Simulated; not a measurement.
# Quasiparticle gap of PtSSe/PtSSe (1T bilayer), part 2 of 2

How far does one-shot GW move the PBEsol gap of PtSSe/PtSSe (1T bilayer)?

PBEsol, then G0W0 on it, plane waves, PAW. Known limits of the many-body steps: finite bands, screening cutoff and k mesh; no spin-orbit coupling in G0W0; no spin polarisation.

So far. Step 3 (The PBEsol band structure): Over mesh and path the gap is 0.829 eV, from k = (0.100, 0.100, 0.000) to k = (0.250, 0.000, 0.000). The least direct gap found is 0.961 eV, at k = (0.200, 0.000, 0.000). On the 6×6×1 mesh alone the same run gives 0.992 eV, so that mesh misses an edge of PBEsol: 0.992 − 0.829 = +0.163 eV. The program's warnings for this run: xc potential rough in thin density.

### Step 4. The quasiparticle correction

G0W0 replaces the xc potential by a self-energy built once from the orbitals of the start. Levels are corrected in the window of bands that the input names, at points of the mesh.

This step: G0W0 on PBEsol, plane waves, PAW; PAW set soft_1.

Input file input.yaml:

```yaml
crystal:
  lattice:
    - [3.5876961505, 0.0, 0.0]
    - [-1.7938480753, 3.1070360074, 0.0]
    - [0.0, 0.0, 40.1]
  atoms:
    - { symbol: Pt, position: [0.0, 0.0, 0.4282011685] }
    - { symbol: S, position: [0.3333333333, 0.6666666667, 0.4580853978] }
    - { symbol: Se, position: [0.6666666667, 0.3333333333, 0.3947773364] }
    - { symbol: Pt, position: [0.6666666667, 0.3333333333, 0.5752254939] }
    - { symbol: S, position: [0.0, 0.0, 0.6052226636] }
    - { symbol: Se, position: [0.3333333333, 0.6666666667, 0.5418687614] }
  periodic: [true, true, false]
kpoints:
  mp_grid: { grid: [6, 6, 1] }
hamiltonian:
  xc: pbesol
  pseudopotentials: { kind: paw, paw: { folder: soft_1 }, xc_functional: pbe }
scf:
  occupations: { method: fixed }
  convergence: { dr2_threshold: 1.0e-10 }
gw:
  n_empty_bands: 659
  ecut_chi: 75.0
  qp_bands: [v2, c2]
  qp_kpoints: band_edges
  screening: { model: contour_deformation }
```

Run with:

```bash
> dft run input.yaml --threads 8 --pin off --max-ram 17510MiB --backend cpu --events-out ev --progress --plain --runs-dir out
```

Numbers of over 12 decimals in the logs are rounded to 6 here.

Output:

```text
[...]
Crystal: 6 atoms, lattice volume = 446.999 Å³
Basis set: ecut = 420 eV, 8577 PW (Γ)
Bands: 48, of which v1, the nominal top of the filled ones, is band 40 counted from 1 (39 counted from 0)
Symmetry: 6 space group operations
[...]
k-points: 7 of 36 (time reversal used)
[...]
SCF iter   1: F=—  HF=-37393.376536 eV  |F-HF|=—  |Δ(HF+E_count)|=         —  Δρ=4.60e-2  dr2=1.11e1  ethr=3.10e-3  ⟨swp⟩=7.1  Hψ=1446  notcnv=0  defer=38
[...]
SCF iter  17: F=-37391.161218 eV  HF=-37391.161218 eV  |F-HF|=2.18e-10  |Δ(HF+E_count)|=  1.31e-10  Δρ=6.82e-8  dr2=3.89e-11  ethr=1.00e-12  ⟨swp⟩=23.0  Hψ=2104  notcnv=0
SCF 1 converged in 17 iterations: F = -37391.161218 eV  dr2 = 3.89e-11
[...]
G₀W₀ screening: q 1/7
[... further progress lines ...]
SCF converged after 17 iterations
Free energy (F): -37391.161218 eV
[...]
Internal energy: -37391.161218 eV  (E = F + TS)
E sigma→0 (E₀):  -37391.161218 eV
Fermi energy:    -5.591441 eV
[...]
--- Band table (eV; the first three rows and the last of 7) ---
  k-point 0: bands = [... 36 lower, -6.4057, -6.0310, -5.8298, -5.8298, -3.0796, -3.0796, -2.4990 (-2.4990°), -2.4990 (-2.4990°), ... 4 higher]
  k-point 1: bands = [... 36 lower, -6.4100, -5.8353, -5.7224, -5.5914, -4.4478, -3.8326, -3.4476, -2.8661, ... 4 higher]
  k-point 2: bands = [... 36 lower, -7.1586, -6.7710, -6.5858, -6.1777, -4.3401, -3.5712, -3.5065, -2.9196, ... 4 higher]
  k-point 6: bands = [... 36 lower, -7.3163, -7.1924, -6.5848, -6.4700, -4.5995, -4.0871, -4.0429, -3.4290, ... 4 higher]
  ° read free of the cell's end (the report's vacuum.weakly_bound_levels)
--- G₀W₀: contour deformation, 7 samples at zero and on the imaginary axis and 1 off it, 36 q-points, 659 empty bands' worth ---
  eigenvalues of the whole cell's RPA ε∞ on this k-mesh (on a slab, of 1 + 4πα/V) = 1.2389, 5.6942, 5.6942; static W/v taken at q = 0 is 0.348820
  gw.qp_kpoints: band_edges: 6 of 7 stored k-points solved, in 1 pass; an edge of the gap read off the rows below is read off those points alone
    valence top: of the k-points left out ik 3 came nearest to being solved in a further pass, in band 40 (counted from 1, as in the quasiparticle table): it holds the edge there only if its correction is more favourable than any solved in that band by at least 1.507 eV; those differ by 0.036 eV
    conduction bottom: of the k-points left out ik 3 came nearest to being solved in a further pass, in band 41 (counted from 1, as in the quasiparticle table): it holds the edge there only if its correction is more favourable than any solved in that band by at least 0.966 eV; those differ by 0.041 eV
    ik  band        ε_KS         Σx   Σc(E_QP)       V_xc       Z   E_QP_lin       E_QP  E_QP is
     0    39     -5.8298   -18.1273     1.4921   -16.4515  0.7113    -6.0148    -6.0135  root
     0    40     -5.8298   -18.1273     1.4921   -16.4515  0.7113    -6.0148    -6.0135  root
     0    41     -3.0796   -16.9036    -3.2593   -20.7216  0.6829    -2.5011    -2.5209  root
     0    42     -3.0796   -16.9036    -3.2593   -20.7216  0.6829    -2.5011    -2.5209  root
     1    39     -5.7224   -21.7161     2.4428   -19.0529  0.7033    -5.9449    -5.9428  root
     1    40     -5.5914   -19.0849     1.6149   -17.2925  0.7127    -5.7701    -5.7689  root
     1    41     -4.4478   -16.1701    -2.7201   -19.4078  0.7233    -3.9176    -3.9302  root
     1    42     -3.8326   -16.2078    -2.8254   -19.5711  0.7200    -3.2800    -3.2946  root
     2    39     -6.5858   -22.0985     2.6176   -19.2793  0.6999    -6.7900    -6.7875  root
     2    40     -6.1777   -21.4222     2.4442   -18.7731  0.6985    -6.3847    -6.3826  root
     2    41     -4.3401   -16.6654    -2.8394   -20.0266  0.7189    -3.8050    -3.8182  root
     2    42     -3.5712   -16.5475    -3.0103   -20.0892  0.7042    -3.0266    -3.0397  root
     4    39     -6.0718   -22.4639     2.5205   -19.7584  0.7044    -6.2584    -6.2569  root
     4    40     -5.6356   -20.1754     1.9500   -18.0295  0.7099    -5.8331    -5.8315  root
     4    41     -4.4430   -15.2727    -2.9444   -18.7386  0.7202    -3.9081    -3.9215  root
     4    42     -4.2720   -16.2761    -2.9711   -19.7863  0.7182    -3.7180    -3.7329  root
     5    39     -6.7566   -22.8137     2.7970   -19.8191  0.6958    -6.9564    -6.9541  root
     5    40     -6.2399   -22.9503     2.7761   -19.9683  0.6994    -6.4479    -6.4457  root
     5    41     -4.3927   -15.8596    -2.9441   -19.3238  0.7167    -3.8588    -3.8727  root
     5    42     -3.8639   -16.1865    -3.0941   -19.8236  0.7115    -3.3047    -3.3208  root
     6    39     -6.5848   -25.1351     3.1817   -21.7793  0.7004    -6.7601    -6.7588  root
     6    40     -6.4700   -25.4766     3.5271   -21.7364  0.6871    -6.6857    -6.6830  root
     6    41     -4.5995   -16.1302    -3.0118   -19.6804  0.7162    -4.0467    -4.0610  root
     6    42     -4.0871   -15.9336    -3.2686   -19.7597  0.7113    -3.5107    -3.5296  root
```

Run time: 12 min. Hardware: 8 threads of Arm Neoverse V1, shared host; peak memory 16 GiB.

Numbers from this step:

| Item | Value |
| --- | --- |
| bands summed | 699 |
| plane waves in the screening matrix | 711 |
| q-points in the mesh | 36 |
| G0W0 gap over the corrected points | 1.708 eV |
| k of the valence top | 0, 0.1667, 0 |
| k of the conduction bottom | 0.3333, 0.3333, 0 |
| starting gap on the mesh | 0.9920 eV |
| Z at the valence top | 0.7127 |
| Z at the conduction bottom | 0.7162 |
| least direct G0W0 gap over the corrected points | 1.839 eV |

Over 6 of 7 irreducible mesh points the G0W0 gap is 1.708 eV, from k = (0.000, 0.167, 0.000) to k = (0.333, 0.333, 0.000). The PBEsol gap of this run on the mesh is 0.992 eV. The two states that bound the G0W0 gap lie that far apart at the start, so the correction of the gap is 1.708 − 0.992 = +0.716 eV.

Labels follow the order of the start: v1 is the top filled band, c1 the lowest empty one; levels that stay degenerate share a row, the window can cut a multiplet, doubted levels are not marked in this list, bands outside the window were not corrected, and the list may be a part of the corrected levels. The levels before and after the correction (eV, zero at the valence-band top of each column):

|  | conduction bottom | valence top |
| --- | --- | --- |
| Kohn-Sham | 0.99 | 0.00 |
| G0W0 | 1.71 | 0.00 |

|  | level | occupation | energy (eV) |
| --- | --- | --- | --- |
| Kohn-Sham | (0 0.167 0) v2 | 2 | -0.131 |
| Kohn-Sham | (0 0.167 0) v1 | 2 | 0.000 |
| Kohn-Sham | (0 0.167 0) c1 | 0 | 1.144 |
| Kohn-Sham | (0 0.167 0) c2 | 0 | 1.759 |
| Kohn-Sham | (0.333 0.333 0) v2 | 2 | -0.993 |
| Kohn-Sham | (0.333 0.333 0) v1 | 2 | -0.879 |
| Kohn-Sham | (0.333 0.333 0) c1 | 0 | 0.992 |
| Kohn-Sham | (0.333 0.333 0) c2 | 0 | 1.504 |
| G0W0 | (0 0.167 0) v2 | 2 | -0.174 |
| G0W0 | (0 0.167 0) v1 | 2 | 0.000 |
| G0W0 | (0 0.167 0) c1 | 0 | 1.839 |
| G0W0 | (0 0.167 0) c2 | 0 | 2.474 |
| G0W0 | (0.333 0.333 0) v2 | 2 | -0.990 |
| G0W0 | (0.333 0.333 0) v1 | 2 | -0.914 |
| G0W0 | (0.333 0.333 0) c1 | 0 | 1.708 |
| G0W0 | (0.333 0.333 0) c2 | 0 | 2.239 |

The parts of the quasiparticle energy for the two states that bound the G0W0 gap, in eV on the run's own scale (QP = start + Σx + Σc − Vxc, with Σc at the quasiparticle energy):

| edge | k | band | start | Σx | Σc | Vxc | Z | QP |
| --- | --- | --- | --- | --- | --- | --- | --- | --- |
| valence top | (0.000, 0.167, 0.000) | 40 | −5.591 | −19.085 | 1.615 | −17.293 | 0.713 | −5.769 |
| conduction bottom | (0.333, 0.333, 0.000) | 41 | −4.599 | −16.130 | −3.012 | −19.680 | 0.716 | −4.061 |

### Step 5. Spin-orbit coupling

This run has two-component orbitals with spin-orbit coupling.

This step: DFT, PBEsol with spin-orbit coupling, plane waves, PAW; PAW set soft_1.

Changes to input.yaml since step 4:

```diff
@@ -15,13 +15,23 @@
   mp_grid: { grid: [6, 6, 1] }
+  band_path:
+    path:
+      - [0.0, 0.0, 0.0]
+      - [0.5, 0.0, 0.0]
+      - [0.3333333333, 0.3333333333, 0.0]
+      - [0.1, 0.1, 0.0]
+      - [0.25, 0.0, 0.0]
+      - [0.2, 0.0, 0.0]
+    npoints: 1
 hamiltonian:
   xc: pbesol
-  pseudopotentials: { kind: paw, paw: { folder: soft_1 }, xc_functional: pbe }
+  pseudopotentials: { kind: paw_fr, paw: { folder: soft_1 }, xc_functional: pbe }
 scf:
-  occupations: { method: fixed }
-  convergence: { dr2_threshold: 1.0e-10 }
-gw:
-  n_empty_bands: 659
-  ecut_chi: 75.0
-  qp_bands: [v2, c2]
-  qp_kpoints: band_edges
-  screening: { model: contour_deformation }
+  occupations: { method: fermi_dirac, width: 0.02 }
+  n_extra_bands: 12
+magnetization:
+  noncollinear: true
+  spin_orbit: true
+output:
+  eigenvalues: true
+  forces: true
+  stress: true
```

Output:

```text
[...]
non-collinear run that drives no moment, with spin-orbit: no starting moment large enough to seed its density (crystal.atoms[].spin), no starting occupations that ask for one, no magnetisation constraint and no magnetic field, so the semilocal B_xc is pinned to zero
Crystal: 6 atoms, lattice volume = 446.999 Å³
Basis set: ecut = 420 eV, 8577 PW (Γ), exchange–correlation on 48×48×540 points (8 copies of the dense FFT grid, shifted against one another)
Bands: 92, of which v1, the nominal top of the filled ones, is band 80 counted from 1 (79 counted from 0)
Symmetry: 6 space group operations + 6 with time reversal
[...]
k-points: 7 of 36 (time reversal used)
Projection manifold: j_resolved (fully-relativistic pseudo-atomic orbitals)
[...]
SCF iter   1: F=—  HF=-37461.959943 eV  |F-HF|=—  |Δ(HF+E_count)|=         —  Δρ=4.78e-2  dr2=1.24e1  dr2_m=0.00e0 (ungated)  ethr=3.10e-3  |M|=0.00e0 ∫|m|=0.00e0 μB  |m|>n=0.0e0 m-floor=0.0e0 τ_xc=0.0e0  β_m=0.30  ⟨swp⟩=19.1  Hψ=4737  notcnv=0
[...]
spin=Noncollinear: Resta preconditioning applied to the charge; magnetization (m_x, m_y, m_z) channels mix plain (no charge-response kernel on spin).
SCF iter   2: F=—  HF=-37459.622926 eV  |F-HF|=—  |Δ(HF+E_count)|=    2.34e0  Δρ=1.72e-2  dr2=5.46e-1  dr2_m=0.00e0 (ungated)  ethr=3.10e-3  |M|=0.00e0 ∫|m|=0.00e0 μB  |m|>n=0.0e0 m-floor=0.0e0 τ_xc=0.0e0  β_m=0.32  ⟨swp⟩=4.1  Hψ=1653  notcnv=0  defer=28
[...]
SCF iter  13: F=-37459.493527 eV  HF=-37459.493527 eV  |F-HF|=5.47e-8  |Δ(HF+E_count)|=   1.95e-8  Δρ=3.44e-6  dr2=8.96e-8  dr2_m=0.00e0 (ungated)  ethr=1.25e-10  |M|=0.00e0 ∫|m|=0.00e0 μB  |m|>n=0.0e0 m-floor=0.0e0 τ_xc=0.0e0  ⟨swp⟩=20.1  Hψ=4272  notcnv=0
SCF 1 converged in 13 iterations: F = -37459.493527 eV  dr2 = 8.96e-8
[...]
SCF converged after 13 iterations
Magnetization: |M| = 0.0000 μB,  M = (+0.0000, +0.0000, +0.0000) μB
Absolute magnetization: 0.0000 μB (∫|m|)
  site 0: m = (+0.0000, +0.0000, +0.0000) μB, |m| = 0.0000 μB  (R = 0.99 Å)
  site 1: m = (+0.0000, +0.0000, +0.0000) μB, |m| = 0.0000 μB  (R = 0.99 Å)
  site 2: m = (+0.0000, +0.0000, +0.0000) μB, |m| = 0.0000 μB  (R = 1.02 Å)
  site 3: m = (+0.0000, +0.0000, +0.0000) μB, |m| = 0.0000 μB  (R = 0.99 Å)
  site 4: m = (+0.0000, +0.0000, +0.0000) μB, |m| = 0.0000 μB  (R = 0.99 Å)
  site 5: m = (+0.0000, +0.0000, +0.0000) μB, |m| = 0.0000 μB  (R = 1.02 Å)
Free energy (F): -37459.493527 eV
[...]
Internal energy: -37459.493527 eV  (E = F + TS)
E sigma→0 (E₀):  -37459.493527 eV
Fermi energy:    -5.038811 eV
[...]
--- Forces (eV/Å), atoms counted from 1 ---
  atom   1  Pt     0.00000000    -0.00000000    -0.07388242
  atom   2  S     -0.00000000     0.00000000    -0.02522479
  atom   3  Se    -0.00000000     0.00000000    -0.08983977
  atom   4  Pt    -0.00000000     0.00000000     0.08612729
  atom   5  S     -0.00000000     0.00000000     0.07093577
  atom   6  Se     0.00000000     0.00000000     0.03177462
  max |Σ_I F_I| component: 1.09e-4 eV/Å
--- 2D stress c σ (N/m, compression-positive) ---
        2.509262       0.000000       0.000000
        0.000000       2.509262       0.000000
        0.000000       0.000000       0.000000
  P = ½ c Tr σ = 2.5093 N/m
--- Band table (eV; the first three rows and the last of 7) ---
  k-point 0: bands = [... 76 lower, -5.9073, -5.9073, -5.6870, -5.6870, -3.1450, -3.1450, -3.0063, -3.0063, ... 8 higher]
  k-point 1: bands = [... 76 lower, -5.6631, -5.6080, -5.5793, -5.5176, -4.4551, -4.4113, -3.8422, -3.8111, ... 8 higher]
  k-point 2: bands = [... 76 lower, -6.5654, -6.5340, -6.1432, -6.0449, -4.3380, -4.2903, -3.5743, -3.5729, ... 8 higher]
  k-point 6: bands = [... 76 lower, -6.6163, -6.5355, -6.5248, -6.3531, -4.5816, -4.5744, -4.1185, -4.0283, ... 8 higher]
  ° read free of the cell's end (the report's vacuum.weakly_bound_levels)
```

It took 34 s on 8 threads; peak memory 4 GiB; 4.4 min of CPU time.

Numbers from this step:

* gap: 0.7501 eV
* valence top at: k = (0.100, 0.100, 0.000)
* conduction bottom at: k = (0.250, 0.000, 0.000)
* least direct gap: 0.8470 eV
* cell height: 40.1 Å
* thickness between outer atoms: 8.439 Å
* ionisation potential (top face): 6.132 eV
* electron affinity (top face): 5.382 eV

Over mesh and listed points the gap is 0.750 eV, from k = (0.100, 0.100, 0.000) to k = (0.250, 0.000, 0.000). The least direct gap found is 0.847 eV, at k = (0.200, 0.000, 0.000). On the 6×6×1 mesh alone the same run gives 0.936 eV, so that mesh misses an edge of PBEsol+SOC: 0.936 − 0.750 = +0.186 eV. PBEsol+SOC against PBEsol: 0.750 − 0.829 = −0.079 eV, with the same mesh, set of files (read in its fully relativistic form for the spin-orbit run) and cutoff, and both edges at the same k points. The spin-orbit run sees mesh and listed points alone, so its gap is an upper bound: the coupling can move an edge off these points, the more so as this crystal has no centre of inversion, and the change over the zone, its sign included where it is small, is not known.

### Step 6. The runs together

Each gap is the least one over the points named; times are wall times on shared hosts, not benchmarks. A G0W0 time includes the run's own self-consistent start. Runs with listed points see these and the mesh alone, so an edge that moves elsewhere is missed. Rows marked * are further runs, not shown as steps, whose inputs differ from the G0W0 step on the same start in the columns given; solver thresholds can differ too.

| level | mesh | files, cutoff | bands summed, screening | points | gap (eV) | valence top | conduction bottom | least direct gap (eV) | time |
| --- | --- | --- | --- | --- | --- | --- | --- | --- | --- |
| PBEsol | 6×6×1 | soft_1 PAW, 420 eV | - | mesh and path | 0.829 | (0.100, 0.100, 0.000) | (0.250, 0.000, 0.000) | 0.961 | 8 s |
| PBEsol+SOC | 6×6×1 | soft_1 PAW, 420 eV | - | mesh and listed points | 0.750 | (0.100, 0.100, 0.000) | (0.250, 0.000, 0.000) | 0.847 | 34 s |
| G0W0@PBEsol* | 6×6×1 | soft_1 PAW, 420 eV | 306, 41 eV | 6 of 7 irreducible mesh points | 1.638 | (0.000, 0.167, 0.000) | (0.333, 0.333, 0.000) | 1.769 | 1.7 min |
| G0W0@PBEsol | 6×6×1 | soft_1 PAW, 420 eV | 699, 75 eV | 6 of 7 irreducible mesh points | 1.708 | (0.000, 0.167, 0.000) | (0.333, 0.333, 0.000) | 1.839 | 12 min |

### Step 7. Outcome

- PBEsol gap over mesh and path: 0.829 eV, from k = (0.100, 0.100, 0.000) to k = (0.250, 0.000, 0.000)
- G0W0@PBEsol gap over 6 of 7 irreducible mesh points: 1.708 eV, from k = (0.000, 0.167, 0.000) to k = (0.333, 0.333, 0.000)
- PBEsol+SOC gap over mesh and listed points: 0.750 eV
- GW settings: 6×6×1 mesh, 659 empty bands, screening to 75 eV, PAW set soft_1 files
- known limits: finite bands, screening cutoff and k mesh; no spin-orbit coupling in G0W0; no spin polarisation

Over 6 of 7 irreducible mesh points the G0W0 gap is 1.708 eV, from k = (0.000, 0.167, 0.000) to k = (0.333, 0.333, 0.000). The PBEsol gap of this run on the mesh is 0.992 eV. The two states that bound the G0W0 gap lie that far apart at the start, so the correction of the gap is 1.708 − 0.992 = +0.716 eV. The valence state moves by −5.769 − (−5.591) = −0.178 eV and the conduction state by −4.061 − (−4.599) = +0.538 eV, on the run's own scale; with 306 bands the edge states move by +0.130 and +0.776 eV, so the split between the edges depends on the bands and cutoff. Over mesh and path, PBEsol puts the valence top at k = (0.100, 0.100, 0.000) and conduction bottom at k = (0.250, 0.000, 0.000), where no G0W0 correction was computed. The G0W0 gap over the whole zone is therefore not known from this run; at its settings it can only be equal to or under the 1.708 eV found, and no correction is carried over from another point. For the start itself the gap is 0.829 eV over mesh and path and 0.992 eV on the mesh of the G0W0 run. From 306 bands and 41 eV to 699 bands and 75 eV the gap moves by 1.708 − 1.638 = +0.070 eV; bands and screening cutoff rise together, so their parts are not told apart. Two runs can't test a law of convergence, so the limit is not known. PBEsol+SOC against PBEsol: 0.750 − 0.829 = −0.079 eV, with the same mesh, set of files (read in its fully relativistic form for the spin-orbit run) and cutoff, and both edges at the same k points. The spin-orbit run sees mesh and listed points alone, so its gap is an upper bound: the coupling can move an edge off these points, the more so as this crystal has no centre of inversion, and the change over the zone, its sign included where it is small, is not known. What spin-orbit coupling does to the G0W0 levels was not computed, so no sum with the G0W0 gap is formed. The G0W0 runs are scalar-relativistic. The runs have no spin polarisation, and the cell holds Pt; whether a magnetic state lies lower is not shown here. Where d states form a band edge, one-shot GW is known to depend on its start; the orbital character of the edges was not analysed here. No pair of G0W0 runs that differ in the mesh alone is shown (6×6×1 is a supercell whose nearest images lie 22 Å apart), so the error from the mesh is not known here. G0W0 is shown with one set of atomic data (soft_1 PAW), so the error from the files is not known here.

[Paths, hosts, dates, memory and timing lines, banners, echoed tables and standing remarks are left out of the program output.]

[Logs are printed without paths, hosts, clocks, repeated set-up lines and the standing remarks that a program may print on its own settings, such as how far it seeks lower states.]

[Runs of the session that timed out or met a known fault of the program may be left out.]

[Cells called generated may have been cut or substituted from an entry of the Crystallography Open Database or the Materials Project.]

[Hosts, paths, dates, database ids (printed as entryN), source tags and the programs' standing remarks are cut or masked in the printed files.]
